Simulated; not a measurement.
# How GdCu2C2 (model structure) absorbs and reflects light

Aim: the dielectric function of GdCu2C2 (model structure), and the optical constants that follow from it. The structure is a model built here, which may or may not match a known phase. It was built so: All Au replaced by Cu and Si replaced by C in the I4/mmm structure of GdSi2Au2.

Program: an electronic-structure code. Level of theory: DFT, PBE, plane-wave PAW, default files, scalar-relativistic, independent-particle optical response without local fields. Results are calculated unless marked as measured.

## (1) The structure

The structure is tetragonal, space group I4/mmm (No. 139). The conventional cell has a = 3.811 Å, b = 3.811 Å, c = 9.131 Å, α = 90.00°, β = 90.00°, γ = 90.00°. Nearest to Gd lie 8 C at 2.88 Å and 8 Cu at 2.97 Å. Nearest to Cu lie 4 C at 2.29 Å and 4 Cu at 2.70 Å and 4 Gd at 2.97 Å. Nearest to C lie 1 C at 2.01 Å and 4 Cu at 2.29 Å and 4 Gd at 2.88 Å. All Au replaced by Cu and Si replaced by C in the I4/mmm structure of GdSi2Au2. Farther neighbours are not listed.

## (2) Relaxation

Spectra hang on bond lengths, so the cell is first brought to its minimum.

This step: DFT, PBE, plane-wave PAW, default files, scalar-relativistic, relaxation.

input.yaml

```yaml
crystal:
  lattice:
    - [-1.90566043, 1.90566043, 4.56527613]
    - [1.90566043, -1.90566043, 4.56527613]
    - [1.90566043, 1.90566043, -4.56527613]
  atoms:
    - { symbol: Gd, position: [0.0, 0.0, 0.0], spin: 7.0 }
    - { symbol: Cu, position: [0.25, 0.75, 0.5], spin: 0.6 }
    - { symbol: Cu, position: [0.75, 0.25, 0.5], spin: 0.6 }
    - { symbol: C, position: [0.61, 0.61, 0.0] }
    - { symbol: C, position: [0.39, 0.39, 0.0] }
magnetization:
  spin_polarized: true
kpoints:
  mp_grid: { grid: [8, 8, 8] }
scf:
  occupations: { method: fermi_dirac, width: 0.05 }
hamiltonian:
  xc: pbe
  pseudopotentials: { kind: paw }
output:
  forces: true
  stress: true
relax:
  f_tol: 0.02
  max_steps: 50
  cell: {}
```

Run with:

```console
$ dft run input.yaml --threads 2 --pin off --max-ram 5120MiB --backend cpu --events-out ev --progress --plain --runs-dir out
```

Numbers of over 12 decimals in the logs are rounded to 6 here.

The program printed:

```text
Engine: dft, aarch64-unknown-linux-gnu
Pseudopotentials: kind: paw
Pseudopotential: Gd, paw, valence charge 18, recommended cutoff 420 eV (normal), Gd.paw
Pseudopotential: Cu, paw, valence charge 19, recommended cutoff 420 eV (normal), Cu.paw
Pseudopotential: C, paw, valence charge 4, recommended cutoff 420 eV (normal), C.paw
Functional definition: PBE
  parameter kappa = 0.804
  parameter beta = 0.066725
  exchange = pbe_x(kappa = kappa, mu = beta*pi^2/3)
  correlation = pbe_c(beta = beta)
Crystal: 5 atoms, lattice volume = 66.316 Å³
Basis set: ecut = 420 eV, 1291 PW (Γ), exchange–correlation on 72×72×72 points (8 copies of the dense FFT grid, shifted against one another)
Bands: 44, of which v1, the nominal top of the filled ones, is band 32 counted from 1 (31 counted from 0)
Symmetry: 16 space group operations
Space group: I4/mmm (ITA 139), of the structure as read, at distance tolerance 4.0e-5 Å
Magnetic group: BNS 139.531 (UNI 1191), of the structure as read, at distance tolerance 4.0e-5 Å
k-points: 59 of 512
Non-local potential: Gd, projectors of the file, l = 0: 3, l = 1: 2, l = 2: 2, l = 3: 3
Non-local potential: Cu, projectors of the file, l = 0: 3, l = 1: 2, l = 2: 3, l = 3: 1
Non-local potential: C, projectors of the file, l = 0: 2, l = 1: 2, l = 2: 1
PAW form: soft (Blöchl's): semilocal exchange-correlation on the pseudo side does not see the compensation charge
PAW one-centre angular grid: Gd, 590 points (default); XC on 64 Gauss nodes
PAW one-centre angular grid: Cu, 590 points (default); XC on 64 Gauss nodes
PAW one-centre angular grid: C, 110 points (default); XC on 64 Gauss nodes
Initial density: superposition of atomic densities (chi_scale 0.1, normalization cell, long waves kept (reshape's long-wave potential 0.01 eV rms))
Starting moments: Σ|m| = 8.2 μB on 3 of 5 sites
Initial wavefunctions: pseudopotential atomic-orbital guess
Functional: x = pbe(κ = 0.804, μ = 0.219515), c = pbe(β = 0.066725)
SCF iter   1: F=—  HF=-23095.900844 eV  |F-HF|=—  |Δ(HF+E_count)|=         —  Δρ=3.19e-1 (↑3.13e-1 ↓3.19e-1)  dr2=2.49e2  dr2_m=6.98e-2  M=7.470 μB ∫|m|=7.496 μB  β_m=0.30  ethr=3.10e-3  ⟨swp⟩=5.5  Hψ=16428  notcnv=0
Mixer restart at iter 1: flushing history
preconditioner: auto → Kerker (q_TF=auto, 2.712 Å⁻¹)  [metal: Δε(μ)=0.002 eV  Ē_g=8.540 eV  σ=0.050 eV  W_gap=0.01  n_scr=30 (ndim 8)  ℏωp=30.9 eV  f_vac=0.000  D(μ)=7.75/eV (n_scr^D=102)]
spin=Collinear: Kerker preconditioning applied to the charge; magnetization (m = ρ↑ − ρ↓) channel mixes plain (no charge-response kernel on spin).
SCF iter   2: F=—  HF=-23092.217477 eV  |F-HF|=—  |Δ(HF+E_count)|=    3.68e0  Δρ=1.44e-1 (↑1.40e-1 ↓1.44e-1)  dr2=2.51e1  dr2_m=1.11e-1  M=6.844 μB ∫|m|=7.037 μB  β_m=0.26  ethr=3.10e-3  ⟨swp⟩=4.0  Hψ=17980  notcnv=0  defer=100
SCF iter   3: F=—  HF=-23082.460788 eV  |F-HF|=—  |Δ(HF+E_count)|=    9.76e0  Δρ=4.78e-2 (↑4.39e-2 ↓4.78e-2)  dr2=2.14e0  dr2_m=8.63e-2  M=6.812 μB ∫|m|=7.071 μB  β_m=0.41  ethr=3.10e-3  ⟨swp⟩=3.0  Hψ=13853  notcnv=0  defer=212
SCF iter   4: F=—  HF=-23081.899993 eV  |F-HF|=—  |Δ(HF+E_count)|=   5.61e-1  Δρ=2.66e-2 (↑2.66e-2 ↓2.39e-2)  dr2=2.15e0  dr2_m=3.11e-2  M=6.781 μB ∫|m|=7.060 μB  β_m=0.58  ethr=3.10e-3  ⟨swp⟩=2.8  Hψ=11514  notcnv=0  defer=199
SCF iter   5: F=—  HF=-23081.892338 eV  |F-HF|=—  |Δ(HF+E_count)|=   7.66e-3  Δρ=2.06e-2 (↑2.06e-2 ↓2.05e-2)  dr2=6.28e-1  dr2_m=1.60e-2  M=6.792 μB ∫|m|=7.066 μB  β_m=0.79  ethr=3.10e-3  ⟨swp⟩=2.3  Hψ=9085  notcnv=0  defer=196
SCF iter   6: F=—  HF=-23082.002989 eV  |F-HF|=—  |Δ(HF+E_count)|=   1.11e-1  Δρ=1.53e-2 (↑1.18e-2 ↓1.53e-2)  dr2=4.77e-1  dr2_m=3.05e-3  M=6.865 μB ∫|m|=7.128 μB  β_m=0.63  ethr=9.81e-4  ⟨swp⟩=2.5  Hψ=8307  notcnv=0  defer=202
SCF iter   7: F=—  HF=-23081.967977 eV  |F-HF|=—  |Δ(HF+E_count)|=   3.50e-2  Δρ=7.50e-3 (↑5.35e-3 ↓7.50e-3)  dr2=1.38e-1  dr2_m=3.87e-3  M=6.884 μB ∫|m|=7.152 μB  β_m=0.61  ethr=7.45e-4  ⟨swp⟩=2.6  Hψ=9710  notcnv=0  defer=202
SCF iter   8: F=—  HF=-23081.956865 eV  |F-HF|=—  |Δ(HF+E_count)|=   1.11e-2  Δρ=5.21e-3 (↑3.78e-3 ↓5.21e-3)  dr2=8.63e-2  dr2_m=1.32e-3  M=6.887 μB ∫|m|=7.161 μB  β_m=0.80  ethr=2.16e-4  ⟨swp⟩=1.9  Hψ=6234  notcnv=0  defer=201
SCF iter   9: F=—  HF=-23081.942526 eV  |F-HF|=—  |Δ(HF+E_count)|=   1.43e-2  Δρ=3.58e-3 (↑3.26e-3 ↓3.58e-3)  dr2=2.91e-2  dr2_m=2.07e-4  M=6.871 μB ∫|m|=7.157 μB  β_m=0.81  ethr=1.35e-4  ⟨swp⟩=2.0  Hψ=6458  notcnv=0  defer=206
SCF iter  10: F=—  HF=-23081.939119 eV  |F-HF|=—  |Δ(HF+E_count)|=   3.41e-3  Δρ=1.24e-3 (↑1.24e-3 ↓1.19e-3)  dr2=3.22e-3  dr2_m=1.62e-6  M=6.870 μB ∫|m|=7.162 μB  β_m=0.90  ethr=4.54e-5  ⟨swp⟩=1.9  Hψ=6000  notcnv=0  defer=206
SCF iter  11: F=—  HF=-23081.938798 eV  |F-HF|=—  |Δ(HF+E_count)|=   3.21e-4  Δρ=3.05e-4 (↑2.89e-4 ↓3.05e-4)  dr2=1.68e-4  dr2_m=1.24e-7  M=6.868 μB ∫|m|=7.161 μB  β_m=0.95  ethr=5.02e-6  ⟨swp⟩=1.2  Hψ=5986  notcnv=0  defer=205
SCF iter  12: F=—  HF=-23081.938785 eV  |F-HF|=—  |Δ(HF+E_count)|=   1.31e-5  Δρ=1.08e-4 (↑1.08e-4 ↓1.02e-4)  dr2=1.57e-5  dr2_m=6.24e-7  M=6.868 μB ∫|m|=7.162 μB  β_m=0.88  ethr=2.62e-7  ⟨swp⟩=2.0  Hψ=7451  notcnv=0  defer=205
SCF iter  13: F=—  HF=-23081.938784 eV  |F-HF|=—  |Δ(HF+E_count)|=   1.70e-6  Δρ=3.69e-5 (↑2.12e-5 ↓3.69e-5)  dr2=1.79e-6  dr2_m=7.69e-8  M=6.868 μB ∫|m|=7.162 μB  β_m=0.84  ethr=2.46e-8  ⟨swp⟩=2.1  Hψ=7958  notcnv=0  defer=205
SCF iter  14: F=—  HF=-23081.938784 eV  |F-HF|=—  |Δ(HF+E_count)|=   2.64e-7  Δρ=7.52e-6 (↑7.52e-6 ↓6.33e-6)  dr2=1.12e-7  dr2_m=3.70e-9  M=6.868 μB ∫|m|=7.163 μB  β_m=0.83  ethr=2.79e-9  ⟨swp⟩=2.2  Hψ=7893  notcnv=0  defer=205
SCF iter  15: F=-23081.938784 eV  HF=-23081.938784 eV  |F-HF|=6.27e-8  |Δ(HF+E_count)|=   2.41e-8  Δρ=4.92e-6 (↑4.92e-6 ↓4.34e-6)  dr2=5.23e-8  dr2_m=1.85e-9  M=6.868 μB ∫|m|=7.163 μB  ethr=1.56e-10  ⟨swp⟩=2.8  Hψ=17969  notcnv=0
SCF 1 converged in 15 iterations: F = -23081.938784 eV  dr2 = 5.23e-8
  greatest PAW one-centre occupation: 1.000 electrons in one spin orbital (limit 2), on the Cu atom at site 2 (counted from 0), in its partial waves of l = 0
relax step   1: F+E_penalty+E_count = -23081.93878380 eV  Δ(F+E_penalty+E_count) = +0.000e0 eV  max|allowed force component| = 1.246e0 eV/Å  Δτ_max = 0.0000 Å  P = -18.495 GPa  Ω = 66.316 Å³  (15 SCF iters, dr2 threshold 1.00e-7 eV, accepted)
Crystal: 5 atoms, lattice volume = 58.225 Å³
Basis set: ecut = 420 eV, 1091 PW (Γ), exchange–correlation on 72×72×72 points (8 copies of the dense FFT grid, shifted against one another)
Initial density: handed on by an earlier stage of this run
[...]
SCF 3 converged in 11 iterations: F = -23082.993501 eV  dr2 = 5.71e-8
relax step   3: F+E_penalty+E_count = -23082.99350055 eV  Δ(F+E_penalty+E_count) = -2.027e-1 eV  max|allowed force component| = 1.259e0 eV/Å  Δτ_max = 0.1529 Å  P = +14.722 GPa  Ω = 53.335 Å³  energy of the carried Pulay correction = +1.770e-2 eV  (11 SCF iters, dr2 threshold 5.00e-7 eV, accepted)
[...]
relax step   4: F+E_penalty+E_count = -23083.09653962 eV  Δ(F+E_penalty+E_count) = -1.030e-1 eV  max|allowed force component| = 1.216e0 eV/Å  Δτ_max = 0.0660 Å  P = -0.681 GPa  Ω = 56.800 Å³  energy of the carried Pulay correction = +1.261e-2 eV  (11 SCF iters, dr2 threshold 5.00e-7 eV, accepted)
[...]
relax step   5: F+E_penalty+E_count = -23083.17630222 eV  Δ(F+E_penalty+E_count) = -7.976e-2 eV  max|allowed force component| = 1.393e-1 eV/Å  Δτ_max = 0.0546 Å  P = +0.277 GPa  Ω = 57.085 Å³  energy of the carried Pulay correction = +1.220e-2 eV  (9 SCF iters, dr2 threshold 5.00e-7 eV, accepted)
[...]
relax step   6: F+E_penalty+E_count = -23083.17703872 eV  Δ(F+E_penalty+E_count) = -7.365e-4 eV  max|allowed force component| = 2.463e-3 eV/Å  Δτ_max = 0.0063 Å  P = +0.047 GPa  Ω = 57.263 Å³  energy of the carried Pulay correction = +1.195e-2 eV  (7 SCF iters, dr2 threshold 5.00e-7 eV, accepted)
[...]
relax step   7: F+E_penalty+E_count = -23083.17701925 eV  Δ(F+E_penalty+E_count) = +1.947e-5 eV  max|allowed force component| = 4.362e-5 eV/Å  Δτ_max = 0.0001 Å  P = +0.001 GPa  Ω = 57.279 Å³  energy of the carried Pulay correction = +1.193e-2 eV  (6 SCF iters, dr2 threshold 1.22e-8 eV, accepted)
[...]
relax step   8: F+E_penalty+E_count = -23083.16831997 eV  Δ(F+E_penalty+E_count) = +8.699e-3 eV  max|allowed force component| = 2.400e-3 eV/Å  Δτ_max = 0.0000 Å  P = -0.110 GPa  Ω = 57.279 Å³  stress off target by 1.13e-1 GPa  SCF on the basis re-selected at this cell (its energy is not comparable with the rows above)  (10 SCF iters)
[...]
relax step   9: F+E_penalty+E_count = -23083.16839018 eV  Δ(F+E_penalty+E_count) = -7.021e-5 eV  max|allowed force component| = 1.290e-4 eV/Å  Δτ_max = 0.0002 Å  P = -0.006 GPa  Ω = 57.240 Å³  energy of the carried Pulay correction = +5.669e-5 eV  (6 SCF iters, dr2 threshold 3.19e-8 eV, accepted)
iter 1 solved again at ethr=7.07e-9 eV; its pass at ethr=3.10e-3 eV (dr2=4.53e-6 eV) is discarded
SCF iter   1: F=—  HF=-23083.168331 eV  |F-HF|=—  |Δ(HF+E_count)|=         —  Δρ=2.41e-6 (↑2.33e-6 ↓2.41e-6)  dr2=7.69e-9  dr2_m=1.12e-10  M=6.894 μB ∫|m|=7.084 μB  β_m=0.65  ethr=7.07e-9  ⟨swp⟩=4.3  Hψ=36885  notcnv=0
preconditioner: auto → Kerker (q_TF=auto, 2.780 Å⁻¹)  [metal: Δε(μ)=0.018 eV  Ē_g=10.347 eV  σ=0.050 eV  W_gap=0.09  n_scr=22 (ndim 8)  ℏωp=33.3 eV  f_vac=0.000  D(μ)=1.30/eV (n_scr^D=10)]
spin=Collinear: Kerker preconditioning applied to the charge; magnetization (m = ρ↑ − ρ↓) channel mixes plain (no charge-response kernel on spin).
SCF iter   2: F=—  HF=-23083.168331 eV  |F-HF|=—  |Δ(HF+E_count)|=   6.31e-8  Δρ=1.08e-6 (↑1.02e-6 ↓1.08e-6)  dr2=2.67e-9  dr2_m=8.72e-11  M=6.894 μB ∫|m|=7.084 μB  β_m=0.65  ethr=1.20e-11  ⟨swp⟩=2.9  Hψ=10414  notcnv=0
SCF iter   3: F=—  HF=-23083.168331 eV  |F-HF|=—  |Δ(HF+E_count)|=   1.77e-9  Δρ=1.82e-6 (↑1.72e-6 ↓1.82e-6)  dr2=5.71e-9  dr2_m=2.03e-11  M=6.894 μB ∫|m|=7.084 μB  β_m=0.65  ethr=4.16e-12  ⟨swp⟩=2.4  Hψ=8180  notcnv=0
SCF iter   4: F=—  HF=-23083.168331 eV  |F-HF|=—  |Δ(HF+E_count)|=  4.37e-10  Δρ=1.74e-6 (↑1.74e-6 ↓1.72e-6)  dr2=3.14e-9  dr2_m=7.02e-12  M=6.894 μB ∫|m|=7.084 μB  β_m=0.54  ethr=4.16e-12  ⟨swp⟩=2.0  Hψ=8983  notcnv=0
SCF iter   5: F=—  HF=-23083.168331 eV  |F-HF|=—  |Δ(HF+E_count)|=  5.82e-11  Δρ=3.57e-7 (↑3.32e-7 ↓3.57e-7)  dr2=1.10e-10  dr2_m=8.78e-12  M=6.894 μB ∫|m|=7.084 μB  β_m=0.62  ethr=4.16e-12  ⟨swp⟩=2.0  Hψ=7208  notcnv=0
SCF iter   6: F=—  HF=-23083.168331 eV  |F-HF|=—  |Δ(HF+E_count)|=  1.75e-10  Δρ=2.54e-7 (↑2.06e-7 ↓2.54e-7)  dr2=8.91e-11  dr2_m=3.36e-12  M=6.894 μB ∫|m|=7.084 μB  β_m=0.81  ethr=1.00e-12  ⟨swp⟩=2.0  Hψ=6570  notcnv=0
SCF iter   7: F=—  HF=-23083.168331 eV  |F-HF|=—  |Δ(HF+E_count)|=  1.46e-11  Δρ=9.22e-8 (↑8.90e-8 ↓9.22e-8)  dr2=1.22e-11  dr2_m=5.15e-14  M=6.894 μB ∫|m|=7.084 μB  β_m=0.81  ethr=1.00e-12  ⟨swp⟩=1.0  Hψ=5192  notcnv=0
SCF iter   8: F=-23083.168331 eV  HF=-23083.168331 eV  |F-HF|=7.28e-12  |Δ(HF+E_count)|=    0.00e0  Δρ=2.72e-8 (↑1.52e-8 ↓2.72e-8)  dr2=5.90e-13  dr2_m=5.66e-14  M=6.894 μB ∫|m|=7.084 μB  ethr=1.00e-12  ⟨swp⟩=3.0  Hψ=16910  notcnv=0
SCF 10 converged in 8 iterations: F = -23083.168331 eV  dr2 = 5.90e-13
relax step  10: F+E_penalty+E_count = -23083.16833124 eV  Δ(F+E_penalty+E_count) = +5.893e-5 eV  max|allowed force component| = 1.292e-4 eV/Å  Δτ_max = 0.0000 Å  P = -0.006 GPa  Ω = 57.240 Å³  stress off target by 1.01e-2 GPa  SCF on the basis re-selected at this cell (its energy is not comparable with the rows above)  (8 SCF iters)
basis re-selected at this cell: Δ(F+E_penalty+E_count) = +5.893e-5 eV, ΔP = -0.000 GPa vs the last step (what re-selecting the basis moved, of the pressure what is left beyond the Pulay correction that the steps carried, after the strain that the cell walked since its last selection, with what the two solves' SCF thresholds leave and, on support functions, any second-order correction that the steps lacked; it is no m [...]
SCF converged after 8 iterations
Magnetization: 6.8941 μB (35.4470 up, 28.5530 down)
Absolute magnetization: 7.0925 μB (∫|ρ↑−ρ↓|, with the PAW one-centre terms)
Spin contamination: 0.1092 ħ² per cell (⟨S²⟩ above its minimum at these occupations)
Per-site moments (μB) at R_I (Å): [(6.841485, 1.100228), (-0.00215949, 0.952337), (-0.00215949, 0.952337), (-0.022776, 0.619755), (-0.022776, 0.619755)]
Free energy (F): -23083.168331 eV
Harris-Foulkes:  -23083.168331 eV  (|F-HF|=7.28e-12)
Internal energy: -23083.157514 eV  (E = F + TS)
E sigma→0 (E₀):  -23083.162923 eV
Entropy (-TS):   -0.010817 eV (-2.163 meV/atom)
Fermi energy:    17.301994 eV
--- Per-component energies (eV) ---
  E_band       = -588.780855
  E_kinetic    = 1180.793589
  E_local      = -10951.236502  (includes V_loc(G=0)·N_el)
  E_nonlocal   = 1122.376200
  E_hartree    = 4843.176117
  E_xc         = -510.184140
  E_vxc        = -605.680000  (∫ρ·V_xc dr)
  E_paw        = -9973.409799  (= ΣΔE_a)
  E_vpaw       = -1021.386966  (= ΣTr[D̂ρ^β])
  E_aug_tail   = 0.000562  (compensation charges beyond the density's cutoff)
  E_ewald      = -8794.673540
  E_smearing   = -0.010817  (= −TS)
  E_closure    = -0.000000  (closes the sum)
  Σ components = -23083.168331   (vs F -23083.168331, Δ=0.00e0)
--- Forces (eV/Å), atoms counted from 1 ---
  atom   1  Gd     0.00000000     0.00000000     0.00000000
  atom   2  Cu     0.00000000     0.00000000     0.00000000
  atom   3  Cu    -0.00000000     0.00000000     0.00000000
  atom   4  C      0.00000000     0.00000000    -0.00012921
  atom   5  C     -0.00000000    -0.00000000     0.00012921
  max |Σ_I F_I| component: 2.78e-17 eV/Å
--- Stress (GPa, compression-positive) ---
       -0.010078      -0.000000      -0.000000
       -0.000000      -0.010078      -0.000000
        0.000000       0.000000       0.002270
  P = ⅓ Tr σ = -0.0060 GPa (-0.060 kbar)
--- Relaxed structure (8 steps of the walk, 8 accepted, 2 SCFs on fresh bases) ---
  F+E_penalty+E_count = -23083.16833124 eV   max|allowed force component| = 1.292e-4 eV/Å   (the final SCF, on the basis selected at the relaxed cell)
  cell:  # Å, volume = 57.2399 Å³
    - [-1.809659, 1.809659, 4.369639]
    - [1.809659, -1.809659, 4.369639]
    - [1.809659, 1.809659, -4.369639]
  atoms:
    - { symbol: Gd, position: [9.119571793227627e-19, 9.119571793227625e-19, 0] }
    - { symbol: Cu, position: [0.250000, 0.75, 0.5] }
    - { symbol: Cu, position: [0.75, 0.250000, 0.5] }
    - { symbol: C, position: [0.585959, 0.585959, 0] }
    - { symbol: C, position: [0.414041, 0.414041, 0] }
```

It took 2.1 min on 2 threads of Arm Neoverse V1, shared host; peak memory 0.57 GiB.

The steps of the relaxation:

```
step  energy less that of the first step (eV)  largest force component (eV/Å)  pressure (GPa)  volume (Å³)
   1                                   0.0000                          1.2459          -18.49        66.32
   2                                  -0.8520                          1.6666           -4.93        58.23
   3                                  -1.0547                          1.2591           14.72        53.33
   4                                  -1.1578                          1.2162           -0.68        56.80
   5                                  -1.2375                          0.1393            0.28        57.08
   6                                  -1.2383                          0.0025            0.05        57.26
   7                                  -1.2382                          0.0000            0.00        57.28
  8*                                  -1.2295                          0.0024           -0.11        57.28
   9                                  -1.2296                          0.0001           -0.01        57.24
 10*                                  -1.2295                          0.0001           -0.01        57.24
```

Relaxation steps marked * repeat the geometry before them on a plane-wave basis chosen anew for their cell, so energy and pressure can jump there.

Forces are held to the 16 operations that the run works with; a distortion that breaks them can't arise in this run.

```
conventional cell, symmetrised  before  after   change
                         a (Å)   3.811  3.619   -5.0 %
                         b (Å)   3.811  3.619   -5.0 %
                         c (Å)   9.131  8.739   -4.3 %
              volume (Å³/atom)   13.26  11.45  -13.7 %
```

The atoms that moved most (Å, as changes of fractional coordinates times the final cell):

```
atom     dx     dy      dz  length
  C4  0.000  0.000  -0.210   0.210
  C5  0.000  0.000   0.210   0.210
```

Final coordinates:

```xyz
5
Lattice="-1.8097 1.8097 4.3696 1.8097 -1.8097 4.3696 1.8097 1.8097 -4.3696" Properties=species:S:1:pos:R:3 pbc="T T T"
Gd    0.0000    0.0000    0.0000
Cu    1.8097    0.0000    2.1848
Cu    0.0000    1.8097    2.1848
C     0.0000    0.0000    5.1209
C     0.0000    0.0000    3.6184
```

The relaxation ends with a largest force component of 1.3e-4 eV/Å and a pressure of -0.01 GPa.

(Continued in part 2 of 3.)

[Logs are printed without paths, hosts, clocks, repeated set-up lines and the standing remarks that a program may print on its own settings, such as how far it seeks lower states.]

[Hosts, paths, dates, database ids (printed as entryN), source tags and the programs' standing remarks are cut or masked in the printed files.]
